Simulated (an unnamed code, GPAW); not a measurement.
## Mg/Rh(100): converging a work function

Aim: the settings at which the work function of Mg/Rh(100) stops moving.

Calculated with GPAW 26.7.0 and the unnamed code; unnamed-code plane waves; slab in vacuum with a dipole correction, relaxation, in the first sound run; inputs show where later runs differ.

This is a report of a sequence of runs, with most program output left out.

## (1) The starting structure

The cell holds 5 atoms: 4 Rh and 1 Mg. Its edges and angles: a = 2.687 Å, b = 2.687 Å, c = 26.350 Å, α = 90.0°, β = 90.0°, γ = 90.0°. Vacuum lies along c.

## (2) Relaxing the atoms

Forces are removed first; all later runs use this geometry. The lowest 2 atoms are held at bulk positions and keep their forces.

File input.yaml:

```yaml
crystal:
  lattice:
    - [2.6870057685, 0.0, 0.0]
    - [0.0, 2.6870057685, 0.0]
    - [0.0, 0.0, 26.3504362377]
  atoms:
    - { symbol: Rh, position: [0.5, 0.5, 0.3415503227] }
    - { symbol: Rh, position: [0.0, 0.0, 0.4136553908] }
    - { symbol: Rh, position: [0.5, 0.5, 0.4857604589] }
    - { symbol: Rh, position: [0.0, 0.0, 0.5578655271] }
    - { symbol: Mg, position: [0.5, 0.0, 0.6584496773] }
kpoints:
  mp_grid: { grid: [12, 12, 1] }
hamiltonian:
  xc: pbe
scf:
  occupations: { method: fermi_dirac, width: 0.1 }
efield:
  axis: 3
  dipole_correction: true
  ramp_width: 0.05
relax:
  f_tol: 0.02
  max_steps: 60
  constraints: [{ sites: [0, 1] }]
output:
  write_potential: true
  write_density: true
  volumetric_format: npy
```

On the command line:

```console
dft run input.yaml --threads 2 --pin off --max-ram 4096MiB --backend cpu --events-out ev --progress --plain --runs-dir out
```

Run time: 4.4 min. Hardware: 2 threads of Arm Neoverse N1, shared host; peak memory 0.59 GiB.

The steps of the relaxation:

| step | energy less that of the first step (eV) | largest force component (eV/Å) |
| --- | --- | --- |
| 1 | 0.0000 | 0.7467 |
| 2 | -0.1555 | 0.2313 |
| 3 | -0.1715 | 0.0726 |
| 4 | -0.1725 | 0.0082 |
| 5 | -0.1725 | 0.0081 |

The run keeps the 4 symmetry operations that it works with, so distortions that break them were not tested.

The atoms that moved most (Å):

| atom | dx | dy | dz | length |
| --- | --- | --- | --- | --- |
| Mg5 | 0.000 | 0.000 | -0.325 | 0.325 |
| Rh3 | 0.000 | 0.000 | 0.043 | 0.043 |
| Rh4 | 0.000 | 0.000 | 0.031 | 0.031 |

Final coordinates:

```xyz
5
Lattice="2.6870 0.0000 0.0000 0.0000 2.6870 0.0000 0.0000 0.0000 26.3504" Properties=species:S:1:pos:R:3
Rh    1.3435    1.3435    9.0000
Rh    0.0000    0.0000   10.9000
Rh    1.3435    1.3435   12.8435
Rh    0.0000    0.0000   14.7314
Mg    1.3435    0.0000   17.0250
```

Numbers from this step:

```
free energy             : -27533.6577 eV
smearing term TS        : 0.2387 eV
symmetry operations     : 4
upper work function     : 4.090 eV
lower work function     : 5.073 eV
dipole along the normal : 0.03926 e·Å
dipole field            : 0.03734 V/Å
vacuum level above      : 8.469 eV
vacuum level below      : 9.453 eV
```

The electrostatic potential energy of an electron (with the applied field's), less the Fermi level, planar mean by z:

| z (Å) | electrostatic potential energy of an electron (with the applied field's), less the Fermi level, planar mean (eV) |
| --- | --- |
| 0.0 | 4.58 |
| 0.5 | 4.95 |
| 1.0 | 5.07 |
| 1.5 | 5.07 |
| 2.0 | 5.07 |
| 2.5 | 5.07 |
| 3.0 | 5.07 |
| 3.5 | 5.07 |
| 4.0 | 5.07 |
| 4.5 | 5.07 |
| 5.0 | 5.07 |
| 5.5 | 5.07 |
| 6.0 | 5.05 |
| 6.5 | 4.99 |
| 7.0 | 4.79 |
| 7.5 | 4.01 |
| 8.0 | 0.983 |
| 8.5 | -11.9 |
| 9.0 | -21.7 |
| 9.5 | -12.4 |
| 10.0 | -3.48 |
| 10.5 | -15.7 |
| 11.0 | -21.6 |
| 11.5 | -9.60 |
| 12.0 | -3.69 |
| 12.5 | -17.2 |
| 13.0 | -21.0 |
| 13.5 | -8.17 |
| 14.0 | -6.14 |
| 14.5 | -19.6 |
| 15.0 | -18.6 |
| 15.5 | -3.71 |
| 16.0 | 0.249 |
| 16.5 | -5.83 |
| 17.0 | -14.9 |
| 17.5 | -7.63 |
| 18.0 | -0.391 |
| 18.5 | 2.42 |
| 19.0 | 3.53 |
| 19.5 | 3.91 |
| 20.0 | 4.03 |
| 20.5 | 4.07 |
| 21.0 | 4.08 |
| 21.5 | 4.09 |
| 22.0 | 4.09 |
| 22.5 | 4.09 |
| 23.0 | 4.09 |
| 23.5 | 4.09 |
| 24.0 | 4.09 |
| 24.5 | 4.09 |
| 25.0 | 4.09 |
| 25.5 | 4.09 |
| 26.0 | 4.32 |

The valence density, planar mean oscillates, so the rows of the table below give means over windows of 1 Å about each position, cut where the curve ends. Its maxima inside the range that stand out by 2 % of the span (Å: e/Å³): 9.1: 2.16, 10.8: 2.19, 12.9: 2.21, 14.8: 2.18, 17.0: 1.84. Its minima: 10.0: 0.435, 11.9: 0.408, 13.8: 0.441, 16.2: 0.156.

The valence density, planar mean by z; means over each step:

| z (Å) | valence density, planar mean (e/Å³) |
| --- | --- |
| 5 | 8.1e-5 |
| 6 | 0.00106 |
| 7 | 0.0144 |
| 8 | 0.296 |
| 9 | 1.74 |
| 10 | 0.726 |
| 11 | 1.72 |
| 12 | 0.721 |
| 13 | 1.68 |
| 14 | 0.857 |
| 15 | 1.54 |
| 16 | 0.230 |
| 17 | 1.14 |
| 18 | 0.111 |
| 19 | 0.0171 |
| 20 | 0.00208 |
| 21 | 2.1e-4 |

The relaxation lowered the energy of the cell by 0.172 eV.

## (3) The slab's potential

The work function is the vacuum plateau of the electrostatic potential less the Fermi level; a dipole layer lets the two faces have plateaus of their own.

This step: GPAW, PAW setups; slab in vacuum (GPAW 26.7.0).

File run.py:

```python
import json
import numpy as np
from ase import Atoms
from gpaw import GPAW, PW

slab = Atoms(
    ['Rh', 'Rh', 'Rh', 'Rh', 'Mg'],
    positions=[
        [1.34350, 1.34350, 9.00000],
        [0.00000, 0.00000, 10.90000],
        [1.34350, 1.34350, 12.84346],
        [0.00000, 0.00000, 14.73137],
        [1.34350, 0.00000, 17.02497]],
    cell=[[2.68701, 0.0, 0.0], [0.0, 2.68701, 0.0], [0.0, 0.0, 26.35044]],
    pbc=[True, True, False])

slab.calc = GPAW(mode=PW(400), xc='PBE', kpts={'size': (12, 12, 1), 'gamma': True},
                 occupations={'name': 'fermi-dirac', 'width': 0.1}, nbands='140%',
                 convergence={'density': 1e-05}, maxiter=200,
                 poissonsolver={'dipolelayer': 'xy'},
                 symmetry={'tolerance': 1e-3}, txt='slab.txt')
result = {}
energy = slab.get_potential_energy()
fermi = slab.calc.get_fermi_level()
v = slab.calc.get_electrostatic_potential().mean((0, 1)) - fermi
n = slab.calc.get_pseudo_density().mean((0, 1))
L = slab.cell[2, 2]
z = np.arange(len(v)) * L / len(v)
low, high = slab.positions[:, 2].min(), slab.positions[:, 2].max()
below, above = np.interp([low - 6.8, high + 6.8], z, v)
slopes = [np.interp(x, z, np.gradient(v, z)) for x in (low - 6.8, high + 6.8)]
eps = np.array([[slab.calc.get_eigenvalues(k, s) for k in range(len(slab.calc.get_ibz_k_points()))]
                for s in range(slab.calc.get_number_of_spins())]) - fermi
top, bottom = eps[eps < 0].max(), eps[eps > 0].min()
dipole = slab.get_dipole_moment()[2]
print(f'energy {energy:.4f} eV, Fermi level {fermi:.4f} eV, dipole {dipole:.5f} e A')
print(f'potential 6.8 A off the faces, from the Fermi level: lower {below:.4f} eV, upper {above:.4f} eV')
print(f'slope of the potential there: lower {slopes[0]:.5f}, upper {slopes[1]:.5f} eV/A')
print(f'nearest levels on the mesh: {top:.4f} and {bottom:.4f} eV')
print('magnetic moment', round(slab.get_magnetic_moment(), 3))
result.update(energy=energy, fermi=fermi, dipole=dipole, below=below, above=above, slopes=slopes, edges=[top, bottom],
              z=z.tolist(), v=v.tolist(), n=n.tolist(), positions=slab.positions.tolist(),
              forces=slab.get_forces(apply_constraint=False).tolist(), moments=slab.get_magnetic_moments().tolist())
json.dump(result, open('result.json', 'w'))
```

On the command line:

```console
OMP_NUM_THREADS=1 OPENBLAS_NUM_THREADS=2 python run.py
```

This step gave:

- dipole along the normal: 0.03847 e·Å
- levels nearest the Fermi level on the mesh: -0.001879, 0.002316 eV from the Fermi level
- lower work function: 5.054 eV

The electrostatic potential energy of an electron (without an applied field's), less the Fermi level, planar mean by z:

| z (Å) | electrostatic potential energy of an electron (without an applied field's), less the Fermi level, planar mean (eV) |
| --- | --- |
| 0.0 | 4.57 |
| 0.5 | 5.05 |
| 1.0 | 5.05 |
| 1.5 | 5.05 |
| 2.0 | 5.05 |
| 2.5 | 5.05 |
| 3.0 | 5.05 |
| 3.5 | 5.05 |
| 4.0 | 5.05 |
| 4.5 | 5.05 |
| 5.0 | 5.05 |
| 5.5 | 5.05 |
| 6.0 | 5.03 |
| 6.5 | 4.97 |
| 7.0 | 4.76 |
| 7.5 | 4.00 |
| 8.0 | 1.10 |
| 8.5 | -9.39 |
| 9.0 | -21.5 |
| 9.5 | -9.89 |
| 10.0 | -2.95 |
| 10.5 | -13.4 |
| 11.0 | -21.3 |
| 11.5 | -7.39 |
| 12.0 | -3.19 |
| 12.5 | -15.2 |
| 13.0 | -20.4 |
| 13.5 | -6.28 |
| 14.0 | -4.73 |
| 14.5 | -18.2 |
| 15.0 | -17.1 |
| 15.5 | -2.66 |
| 16.0 | 0.268 |
| 16.5 | -5.15 |
| 17.0 | -12.7 |
| 17.5 | -6.70 |
| 18.0 | -0.398 |
| 18.5 | 2.43 |
| 19.0 | 3.53 |
| 19.5 | 3.91 |
| 20.0 | 4.03 |
| 20.5 | 4.07 |
| 21.0 | 4.08 |
| 21.5 | 4.09 |
| 22.0 | 4.09 |
| 22.5 | 4.09 |
| 23.0 | 4.09 |
| 23.5 | 4.09 |
| 24.0 | 4.09 |
| 24.5 | 4.09 |
| 25.0 | 4.09 |
| 25.5 | 4.09 |
| 26.0 | 4.15 |

The pseudo valence density, planar mean oscillates, so the rows of the table below give means over windows of 1.9 Å about each position, cut where the curve ends. Its maxima inside the range that stand out by 2 % of the span (Å: e/Å³): 9.1: 2.21, 11.0: 2.22, 12.9: 2.27, 14.8: 2.26, 17.1: 1.87. Its minima: 9.9: 0.420, 11.8: 0.398, 13.7: 0.427, 16.2: 0.158.

Pseudo valence density, planar mean against z; means over each step:

z (Å), pseudo valence density, planar mean (e/Å³) and a bar:
```
     4.75       0.00 
     6.65       0.01 
     8.55       0.95 ##########################
    10.45       1.09 ##############################
    12.35       1.07 #############################
    14.25       1.09 ##############################
    16.15       0.58 ################
    18.05       0.29 ########
    19.95       0.00 
    21.85       0.00
```

Force by atom:

| atom | x (eV/Å) | y (eV/Å) | z (eV/Å) | size |
| --- | --- | --- | --- | --- |
| Rh1 | 0.000 | 0.000 | 0.179 | 0.179 |
| Rh2 | 0.000 | 0.000 | -0.267 | 0.267 |
| Rh3 | 0.000 | 0.000 | -0.005 | 0.005 |
| Rh4 | 0.000 | 0.000 | 0.069 | 0.069 |
| Mg5 | 0.000 | 0.000 | 0.028 | 0.028 |

The potential is flat to 4.2e-5 eV/Å where it is read, so the vacuum is wide enough. The geometry is the other program's minimum; here the largest force on a free atom is 0.069 eV/Å.

## (4) Cutoff 200

The cutoff limits how sharply the smooth valence waves can vary, which tells mostly near the atoms.

run.py: that of step 3 with these lines changed.

```diff
@@ -16,3 +16,3 @@
 
-slab.calc = GPAW(mode=PW(400), xc='PBE', kpts={'size': (12, 12, 1), 'gamma': True},
+slab.calc = GPAW(mode=PW(200), xc='PBE', kpts={'size': (12, 12, 1), 'gamma': True},
                  occupations={'name': 'fermi-dirac', 'width': 0.1}, nbands='140%',
```

The run finished. A setting was moved off its sound value on purpose, so it serves as a test and not as the result.

The fault put into the input: a cutoff under that of the base run: the energy of the cell lies 2.5 eV from the base value (ecut = 200).

The two runs compared:

| quantity | this run | sound run | difference |
| --- | --- | --- | --- |
| dipole along the normal (e·Å) | 0.038593 | 0.038472 | 1.2e-4 |
| upper work function (eV) | 4.0824 | 4.0902 | -0.00776 |
| lower work function (eV) | 5.1018 | 5.0540 | 0.0478 |

One result that differs is the lower work function, 5.10 eV against 5.05 eV.

## (5) Cutoff 300

run.py: that of step 4 with these lines changed.

```diff
@@ -16,3 +16,3 @@
 
-slab.calc = GPAW(mode=PW(200), xc='PBE', kpts={'size': (12, 12, 1), 'gamma': True},
+slab.calc = GPAW(mode=PW(300), xc='PBE', kpts={'size': (12, 12, 1), 'gamma': True},
                  occupations={'name': 'fermi-dirac', 'width': 0.1}, nbands='140%',
```

The run finished. A setting was moved off its sound value on purpose, so it serves as a test and not as the result.

The fault put into the input: a cutoff under that of the base run: the energy of the cell lies 1.1 eV from the base value (ecut = 300).

Side by side:

| quantity | this run | sound run | difference |
| --- | --- | --- | --- |
| dipole along the normal (e·Å) | 0.038980 | 0.038472 | 5.1e-4 |
| upper work function (eV) | 4.0927 | 4.0902 | 0.00248 |
| lower work function (eV) | 5.0726 | 5.0540 | 0.0186 |

## (6) Results

```yaml
work_function_upper_and_lower_face: 4.090 and 5.054 eV
dipole_along_the_normal: 0.0385 e Å
```

In words: With plane waves and PBE the work function is 4.09 eV on the upper face and 5.05 eV on the lower. The two faces differ by 0.96 eV, the step that the slab's dipole makes (e p/(ε0 A) gives 0.96 eV), so the dipole layer is needed. The cell of 7.22 Å² holds one Mg, started on one chosen site; other sites and coverages weren't tried. The in-plane lattice was kept as typed, which isn't the functional's own and leaves some strain; spin-orbit coupling and temperature are left out.

[Logs are printed without paths, hosts, clocks, repeated set-up lines and the standing remarks that a program may print on its own settings, such as how far it seeks lower states.]

[Hosts, paths, dates, database ids (printed as entryN), source tags and the programs' standing remarks are cut or masked in the printed files.]
